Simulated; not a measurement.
# Ga2Se2 bilayer (AA') in a perpendicular field, part 4 of 4

Aim: how the Ga2Se2 bilayer (AA') screens a field along its normal, and what the field does to its bands. A positive field points along +c.

Plane-wave DFT, PBE-D3(BJ), built-in PAW (the session's first sound run).

So far. Step 10 (Field on, atoms free, field -0.1 V/Å): The dipole is -0.0935 e·Å, and the gap on the mesh 1.519 eV. Step 11 (Response, atoms relaxed): The induced dipole is that of a conductor 13.75 Å thick.

### 12. With spin-orbit coupling

This step: plane-wave DFT, PBE, fully relativistic PAW with spin-orbit coupling.

Heavy atoms split their bands by spin-orbit coupling, so this run uses fully relativistic files and two-component states.

The input, input.yaml:

```yaml
crystal:
  lattice:
    - [3.7698586711, 0.0, 0.0]
    - [-1.8849293355, 3.2647933778, 0.0]
    - [0.0, 0.0, 30.8009422247]
  atoms:
    - { symbol: Se, position: [0.3333333333, 0.6666666667, 0.2921988533] }
    - { symbol: Ga, position: [0.0, 0.0, 0.3305481336] }
    - { symbol: Ga, position: [0.0, 0.0, 0.4099257479] }
    - { symbol: Se, position: [0.3333333333, 0.6666666667, 0.4481989837] }
    - { symbol: Se, position: [0.0, 0.0, 0.5518010163] }
    - { symbol: Ga, position: [0.3333333333, 0.6666666667, 0.5900742521] }
    - { symbol: Ga, position: [0.3333333333, 0.6666666667, 0.6694518664] }
    - { symbol: Se, position: [0.0, 0.0, 0.7078011467] }
kpoints:
  mp_grid: { grid: [12, 12, 1] }
  band_path:
    path: [[0, 0, 0], [0.5, 0, 0], [0.33333333, 0.33333333, 0], [0, 0, 0]]
    npoints: 16
hamiltonian:
  xc: pbe
  pseudopotentials: { kind: paw_fr }
magnetization:
  noncollinear: true
  spin_orbit: true
scf:
  occupations: { method: fermi_dirac, width: 0.02585 }
  convergence: { dr2_threshold: 1.0e-09 }
efield:
  axis: 3
  dipole_correction: true
  ramp_position: 0.97
  ramp_width: 0.06
  amplitude: 0
output:
  write_potential: true
  write_density: true
  volumetric_format: npy
```

Launch:

```bash
$ dft run input.yaml --threads 8 --pin off --max-ram 12288MiB --backend cpu --events-out ev --progress --plain --runs-dir out
```

Numbers of over 12 decimals in the logs are rounded to 6 here.

The program printed:

```text
[...]
non-collinear run that drives no moment, with spin-orbit: no starting moment large enough to seed its density (crystal.atoms[].spin), no starting occupations that ask for one, no magnetisation constraint and no magnetic field, so the semilocal B_xc is pinned to zero
Crystal: 8 atoms, lattice volume = 379.092 Å³
Basis set: ecut = 420 eV, 7399 PW (Γ)
Bands: 140, of which v1, the nominal top of the filled ones, is band 116 counted from 1 (115 counted from 0)
Symmetry: 6 space group operations + 6 with time reversal
k-points: 19 of 144 (time reversal used)
Projection manifold: j_resolved (fully-relativistic pseudo-atomic orbitals)
[...]
SCF iter   1: F=—  HF=-37014.534793 eV  |F-HF|=—  |Δ(HF+E_count)|=         —  Δρ=2.35e-2  dr2=2.20e0  dr2_m=0.00e0 (ungated)  ethr=1.90e-3  |M|=0.00e0 ∫|m|=0.00e0 μB  |m|>n=0.0e0 m-floor=0.0e0 τ_xc=0.0e0  β_m=0.30  p=0.000 e·Å  D=8.57e-14 V/Å  ΔV_dip=-0.00 eV  dr2_dipole=1.24e-11  V_vac-E_F(+/−)=5.48/5.48 eV  ⟨swp⟩=3.1  Hψ=16487  notcnv=0
[...]
spin=Noncollinear: Resta preconditioning applied to the charge; magnetization (m_x, m_y, m_z) channels mix plain (no charge-response kernel on spin).
SCF iter   2: F=—  HF=-37014.182019 eV  |F-HF|=—  |Δ(HF+E_count)|=   3.53e-1  Δρ=1.65e-2  dr2=9.13e-1  dr2_m=0.00e0 (ungated)  ethr=1.90e-3  |M|=0.00e0 ∫|m|=0.00e0 μB  |m|>n=0.0e0 m-floor=0.0e0 τ_xc=0.0e0  β_m=0.53  p=0.000 e·Å  D=5.23e-7 V/Å  ΔV_dip=-0.00 eV  dr2_dipole=2.04e-12  V_vac-E_F(+/−)=5.29/5.29 eV  ⟨swp⟩=2.1  Hψ=3127  notcnv=0  defer=16
[...]
SCF iter  14: F=-37014.051949 eV  HF=-37014.051949 eV  |F-HF|=3.64e-11  |Δ(HF+E_count)|=  1.75e-10  Δρ=1.31e-7  dr2=6.70e-11  dr2_m=0.00e0 (ungated)  ethr=1.00e-12  |M|=0.00e0 ∫|m|=0.00e0 μB  |m|>n=0.0e0 m-floor=0.0e0 τ_xc=0.0e0  p=-0.000 e·Å  D=-6.23e-8 V/Å  ΔV_dip=0.00 eV  dr2_dipole=1.96e-13  V_vac-E_F(+/−)=4.66/4.66 eV  ⟨swp⟩=3.0  Hψ=5988  notcnv=0
SCF 1 converged in 14 iterations: F = -37014.051949 eV  dr2 = 6.70e-11
[...]
SCF converged after 14 iterations
Magnetization: |M| = 0.0000 μB,  M = (+0.0000, +0.0000, +0.0000) μB
Absolute magnetization: 0.0000 μB (∫|m|)
  site 0: m = (+0.0000, +0.0000, +0.0000) μB, |m| = 0.0000 μB  (R = 1.02 Å)
  site 1: m = (+0.0000, +0.0000, +0.0000) μB, |m| = 0.0000 μB  (R = 1.01 Å)
  site 2: m = (+0.0000, +0.0000, +0.0000) μB, |m| = 0.0000 μB  (R = 1.01 Å)
  site 3: m = (+0.0000, +0.0000, +0.0000) μB, |m| = 0.0000 μB  (R = 1.02 Å)
  site 4: m = (+0.0000, +0.0000, +0.0000) μB, |m| = 0.0000 μB  (R = 1.02 Å)
  site 5: m = (+0.0000, +0.0000, +0.0000) μB, |m| = 0.0000 μB  (R = 1.01 Å)
  site 6: m = (+0.0000, +0.0000, +0.0000) μB, |m| = 0.0000 μB  (R = 1.01 Å)
  site 7: m = (+0.0000, +0.0000, +0.0000) μB, |m| = 0.0000 μB  (R = 1.02 Å)
Free energy (F): -37014.051949 eV
[...]
Internal energy: -37014.051949 eV  (E = F + TS)
E sigma→0 (E₀):  -37014.051949 eV
Fermi energy:    1.734970 eV
Dipole field:    D = 0.000000 V/Å  (p = 0.000001 e·Å, saw-weighted, corrected)
Work function:   Φ+ = 4.6648 eV   Φ− = 4.6648 eV
[...]
--- Band table (eV; the first three rows and the last of 19) ---
  k-point 0: bands = [... 112 lower, 0.3282, 0.3282, 0.9178, 0.9178, 2.4649, 2.4649, 3.0080, 3.0080, ... 20 higher]
  k-point 1: bands = [... 112 lower, 0.3677, 0.3677, 0.9536, 0.9536, 2.9812, 2.9812, 3.3777, 3.3777, ... 20 higher]
  k-point 2: bands = [... 112 lower, 0.4031, 0.4031, 0.8578, 0.8578, 3.6176, 3.6176, 3.7567, 3.7567, ... 20 higher]
  k-point 18: bands = [... 112 lower, -0.7301, -0.7301, -0.6944, -0.6944, 2.9870, 2.9870, 3.2991, 3.2991, ... 20 higher]
```

It took 3.3 min on 8 threads of Arm Neoverse V2, shared host; peak memory 6.8 GiB; 26 min of CPU time.

This step gave:

```
gap on the k-mesh                  : 1.511 eV
dipole along the normal            : 7.76e-7 e·Å
gap along the path                 : 1.512 eV
smallest direct gap along the path : 1.547 eV
ionisation energy, upper face      : 5.447 eV
electron affinity, upper face      : 3.935 eV
gap, the smaller of path and mesh  : 1.511 eV
```

Electronic bands along the path, in eV, zero at the Fermi level of the run, which the smearing sets inside the gap:

```
  point  band 113  band 114  band 115  band 116  band 117  band 118  band 119  band 120
      Γ     -1.41     -1.41     -0.82     -0.82      0.73      0.73      1.27      1.27
halfway     -1.40     -1.40     -1.19     -1.19      1.54      1.54      1.76      1.76
      M     -2.56     -2.56     -2.31     -2.31      0.89      0.89      1.07      1.07
halfway     -2.46     -2.46     -2.33     -2.33      1.60      1.60      1.70      1.70
      K     -2.47     -2.47     -2.43     -2.43      1.25      1.25      1.56      1.56
halfway     -1.42     -1.42     -1.33     -1.33      2.21      2.21      2.27      2.27
      Γ     -1.41     -1.41     -0.82     -0.82      0.73      0.73      1.27      1.27
```

The gap is 1.51 eV, with the valence edge 5.45 eV and the conduction edge 3.93 eV under the upper vacuum level.

### 13. With spin-orbit coupling, field 0.3 V/Å

The same in a field along the normal.

input.yaml: that of step 12 with these lines changed.

```diff
@@ -16,5 +16,3 @@
   mp_grid: { grid: [12, 12, 1] }
-  band_path:
-    path: [[0, 0, 0], [0.5, 0, 0], [0.33333333, 0.33333333, 0], [0, 0, 0]]
-    npoints: 16
+  band_path: { path: [[0, 0, 0], [0.12, 0, 0]], npoints: 24 }
 hamiltonian:
@@ -33,3 +31,3 @@
   ramp_width: 0.06
-  amplitude: 0
+  amplitude: 0.3
 output:
```

The program printed:

```text
[...]
Crystal: 8 atoms, lattice volume = 379.092 Å³
Basis set: ecut = 420 eV, 7399 PW (Γ)
Bands: 140, of which v1, the nominal top of the filled ones, is band 116 counted from 1 (115 counted from 0)
Symmetry: 6 space group operations + 6 with time reversal
k-points: 19 of 144 (time reversal used)
[...]
k-point 1: bands = [... 112 lower, 0.3379, 0.3499, 0.9923, 0.9969, 2.8955, 2.9114, 3.4334, 3.4459, ... 20 higher]
  k-point 2: bands = [... 112 lower, 0.3417, 0.3475, 0.9126, 0.9154, 3.4829, 3.4913, 3.7365, 3.7447, ... 20 higher]
  k-point 18: bands = [... 112 lower, -0.7411, -0.6406, -0.5975, -0.5967, 2.8884, 2.9142, 3.3622, 3.3880, ... 20 higher]
[key lines of the parts left out:]
SCF converged after 14 iterations
Magnetization: |M| = 0.0000 μB,  M = (+0.0000, +0.0000, +0.0000) μB
Free energy (F): -37014.093556 eV
Fermi energy:    1.728961 eV
Dipole field:    D = 0.132449 V/Å  (p = 0.277480 e·Å, saw-weighted, corrected)
```

Wall time 2.6 min (8 threads); peak memory 6.8 GiB.

Numbers from this step:

```
gap on the k-mesh                  : 1.413 eV
dipole along the normal            : 0.2775 e·Å
gap along the path                 : 1.413 eV
smallest direct gap along the path : 1.460 eV
gap, the smaller of path and mesh  : 1.413 eV
```

The dipole is 0.277 e·Å, and the gap 1.413 eV.

### 14. Varying the input

This step: plane-wave DFT, PBE-D3(BJ), built-in PAW.

A run with a changed input: it repeats the earlier run at 0.1 V/Å with kpoints.mp_grid.shift to [0.5, 0.5, 0.0] and kpoints.mp_grid.grid from [12, 12, 1] to [10, 10, 1].

input.yaml, the sections that differ from step 13:

```yaml
kpoints:
  mp_grid: { grid: [10, 10, 1], shift: [0.5, 0.5, 0.0] }
  band_path:
    path: [[0, 0, 0], [0.5, 0, 0], [0.33333333, 0.33333333, 0], [0, 0, 0]]
    npoints: 16
hamiltonian:
  xc: pbe
  dispersion: d3bj
scf:
  occupations: { method: fermi_dirac, width: 0.02585 }
  convergence: { dr2_threshold: 1.0e-10 }
efield:
  axis: 3
  dipole_correction: true
  ramp_position: 0.97
  ramp_width: 0.06
  amplitude: 0.1
# crystal, output: as in step 13
# magnetization: removed
```

The program printed:

```text
Warning: crystal.symmetry: narrowed to the stabiliser of the k-point mesh — unitary ops 6 → 2; excluded 4 operations that carry a point of the 10×10×1 mesh (shift [0.5, 0.5, 0]) off the mesh (the run samples exactly the mesh kpoints.mp_grid names, as under crystal.symmetry.detect: false, and its converged state has the mesh's symmetry, not the crystal's; ε∞, the Born charges and the force constants of a linear response (`dielectric:` by the response, `phonons.method: dfpt`) are averaged over those of the crystal's operations that the state keeps within a tolerance, where `mesh_tensors`, `unaveraged_element` or `gamma_mean_max_change_ev_ang2` stands beside them; [rest of the remark cut]
[...]
Crystal: 8 atoms, lattice volume = 379.092 Å³
Basis set: ecut = 420 eV, 7399 PW (Γ)
Bands: 70, of which v1, the nominal top of the filled ones, is band 58 counted from 1 (57 counted from 0)
Symmetry: 2 space group operations
k-points: 30 of 100 (time reversal used)
[...]
SCF iter  15: F=-37015.117731 eV  HF=-37015.117731 eV  |F-HF|=2.91e-11  |Δ(HF+E_count)|=  2.11e-10  Δρ=5.65e-8  dr2=1.71e-11  ethr=1.00e-12  p=0.092 e·Å  D=4.41e-2 V/Å  ΔV_dip=-1.36 eV  dr2_dipole=1.30e-13  V_vac-E_F(+/−)=5.29/3.83 eV  ⟨swp⟩=11.1  Hψ=7222  notcnv=0
SCF 1 converged in 15 iterations: F = -37015.117731 eV  dr2 = 1.71e-11
[...]
SCF converged after 15 iterations
Free energy (F): -37015.117731 eV
[...]
Internal energy: -37015.117731 eV  (E = F + TS)
E sigma→0 (E₀):  -37015.117731 eV
Fermi energy:    1.806431 eV
Dipole field:    D = 0.044112 V/Å  (p = 0.092414 e·Å, saw-weighted, corrected)
Work function:   not extracted (applied field tilts the vacuum); planar V_es + V_field profile in the machine report
[...]
--- Band table (eV; the first three rows and the last of 30) ---
  k-point 0: bands = [... 54 lower, -0.0033, 0.1085, 0.3266, 0.9378, 3.0017, 3.4110, 4.0008, 4.1361, ... 8 higher]
  k-point 1: bands = [... 54 lower, -0.3579, -0.2319, 0.3852, 0.8241, 3.7046, 3.8435, 3.9613, 4.1712, ... 8 higher]
  k-point 2: bands = [... 54 lower, -0.7650, -0.6303, 0.2473, 0.4131, 3.2470, 3.5075, 3.6322, 3.7672, ... 8 higher]
  k-point 29: bands = [... 54 lower, -0.9906, -0.9412, -0.7865, -0.4914, 2.6693, 2.7966, 3.0740, 3.1386, ... 8 higher]
```

It took 26 s on 8 threads; peak memory 1.8 GiB.

```csv
quantity,this run,earlier run,difference
dipole along the normal (e·Å),0.09241,0.09242,-7.0e-6
gap along the path (eV),1.518,1.518,-3.0e-6
smallest direct gap along the path (eV),1.569,1.569,-6.0e-6
gap on the k-mesh (eV),1.731,1.518,0.21
```

What moves beyond 0.01 in its unit (for the dipole 0.5 % and 5e-5 e·Å): gap on the k-mesh (+0.214 eV).

The change shows in the results, which are not taken further.

### 15. A changed input

Another changed input: it repeats the earlier run at 0.1 V/Å with scf.mixing.algorithm to anderson, scf.mixing.beta to 0.7 and scf.mixing.ndim to 8.

input.yaml: that of step 14 with these lines changed.

```diff
@@ -15,3 +15,3 @@
 kpoints:
-  mp_grid: { grid: [10, 10, 1], shift: [0.5, 0.5, 0.0] }
+  mp_grid: { grid: [12, 12, 1] }
   band_path:
@@ -25,2 +25,3 @@
   convergence: { dr2_threshold: 1.0e-10 }
+  mixing: { algorithm: anderson, beta: 0.7, ndim: 8 }
 efield:
```

The program printed:

```text
[...]
Crystal: 8 atoms, lattice volume = 379.092 Å³
Basis set: ecut = 420 eV, 7399 PW (Γ)
Bands: 70, of which v1, the nominal top of the filled ones, is band 58 counted from 1 (57 counted from 0)
Symmetry: 6 space group operations
k-points: 19 of 144 (time reversal used)
[...]
SCF iter  15: F=-37015.117508 eV  HF=-37015.117508 eV  |F-HF|=3.64e-11  |Δ(HF+E_count)|=  8.00e-11  Δρ=1.35e-7  dr2=8.42e-11  ethr=1.00e-12  p=0.092 e·Å  D=4.41e-2 V/Å  ΔV_dip=-1.36 eV  dr2_dipole=2.76e-11  V_vac-E_F(+/−)=5.38/3.91 eV  ⟨swp⟩=11.4  Hψ=4374  notcnv=0
SCF 1 converged in 15 iterations: F = -37015.117508 eV  dr2 = 8.42e-11
[...]
SCF converged after 15 iterations
Stability not checked: this state was not tested for a lower state beside it, because the mixer in use, unlike msr1, does not test its closes by its own steps (another_mixer; see scf.mixing.algorithm and scf.lower_state_search)
Free energy (F): -37015.117508 eV
[...]
Internal energy: -37015.117508 eV  (E = F + TS)
E sigma→0 (E₀):  -37015.117508 eV
Fermi energy:    1.722323 eV
Dipole field:    D = 0.044119 V/Å  (p = 0.092429 e·Å, saw-weighted, corrected)
Work function:   not extracted (applied field tilts the vacuum); planar V_es + V_field profile in the machine report
[...]
--- Band table (eV; the first three rows and the last of 19) ---
  k-point 0: bands = [... 54 lower, 0.1229, 0.2278, 0.2278, 0.8862, 2.4548, 3.0100, 3.5260, 3.6564, ... 8 higher]
  k-point 1: bands = [... 54 lower, 0.0146, 0.1244, 0.3204, 0.9370, 2.9676, 3.3842, 3.9566, 4.0926, ... 8 higher]
  k-point 2: bands = [... 54 lower, -0.2546, -0.1338, 0.3764, 0.8514, 3.5944, 3.7681, 3.8936, 4.1033, ... 8 higher]
  k-point 18: bands = [... 54 lower, -1.0671, -1.0648, -0.7241, -0.6967, 2.9753, 3.3080, 3.8641, 3.9786, ... 8 higher]
```

The job ended after 20 s (8 threads; peak memory 1.8 GiB).

Numbers from this step:

| Item | Value |
| --- | --- |
| gap on the k-mesh | 1.518 eV |
| dipole along the normal | 0.09243 e·Å |
| gap along the path | 1.518 eV |
| smallest direct gap along the path | 1.569 eV |
| gap, the smaller of path and mesh | 1.518 eV |

Electronic bands along the path, in eV, zero at the Fermi level of the run, which the smearing sets inside the gap:

| point | band 55 | band 56 | band 57 | band 58 | band 59 | band 60 | band 61 | band 62 |
| --- | --- | --- | --- | --- | --- | --- | --- | --- |
| Γ | -1.60 | -1.49 | -1.49 | -0.84 | 0.73 | 1.29 | 1.80 | 1.93 |
| halfway | -2.30 | -2.17 | -1.42 | -1.18 | 1.54 | 1.77 | 1.93 | 2.02 |
| M | -2.74 | -2.69 | -2.59 | -2.30 | 0.89 | 1.07 | 1.33 | 1.39 |
| halfway | -2.79 | -2.71 | -2.46 | -2.31 | 1.62 | 1.68 | 1.79 | 2.06 |
| K | -2.79 | -2.79 | -2.45 | -2.42 | 1.25 | 1.59 | 2.14 | 2.26 |
| halfway | -2.79 | -2.77 | -1.44 | -1.29 | 2.21 | 2.30 | 2.46 | 2.52 |
| Γ | -1.60 | -1.49 | -1.49 | -0.84 | 0.73 | 1.29 | 1.80 | 1.93 |

```csv
quantity,this run,earlier run,difference
dipole along the normal (e·Å),0.09243,0.09242,8.5e-6
gap along the path (eV),1.518,1.518,-1.0e-6
smallest direct gap along the path (eV),1.569,1.569,-1.0e-6
gap on the k-mesh (eV),1.518,1.518,-1.3e-6
```

Nothing in the table moves by 0.01 in its unit (for the dipole 0.5 % and 5e-5 e·Å).

### 16. What came out

```json
{
 "gap without field": "1.53 eV",
 "ionisation energy, upper face": "5.47 eV",
 "electron affinity, upper face": "3.94 eV",
 "equivalent conductor thickness, atoms held": "13.6 Å",
 "equivalent conductor thickness, atoms relaxed": "13.7 Å"
}
```

The induced dipole equals that of a perfect conductor 13.59 Å thick, while the outer atoms lie 12.80 Å apart; an out-of-plane ε follows only once a thickness t is chosen, by 1 − 1/ε = 13.59 Å / t. The gap goes from 1.53 eV to 1.29 eV at 0.5 V/Å. Letting the atoms follow the field adds 0.16 Å to the equivalent conductor thickness: the ionic part of the response. With the field reversed the gap is 1.43 eV at -0.3 V/Å. Semilocal functionals give gaps that are too small, and excitons are not included. The field series itself is without spin-orbit coupling.

[Logs are printed without paths, hosts, clocks, repeated set-up lines and the standing remarks that a program may print on its own settings, such as how far it seeks lower states.]

[Hosts, paths, dates, database ids (printed as entryN), source tags and the programs' standing remarks are cut or masked in the printed files.]

[Maps of the electrostatic potential energy from the program leave out the sawtooth potential of an applied field or a dipole correction, so their vacuum need not be flat; planar profiles and work functions include it.]
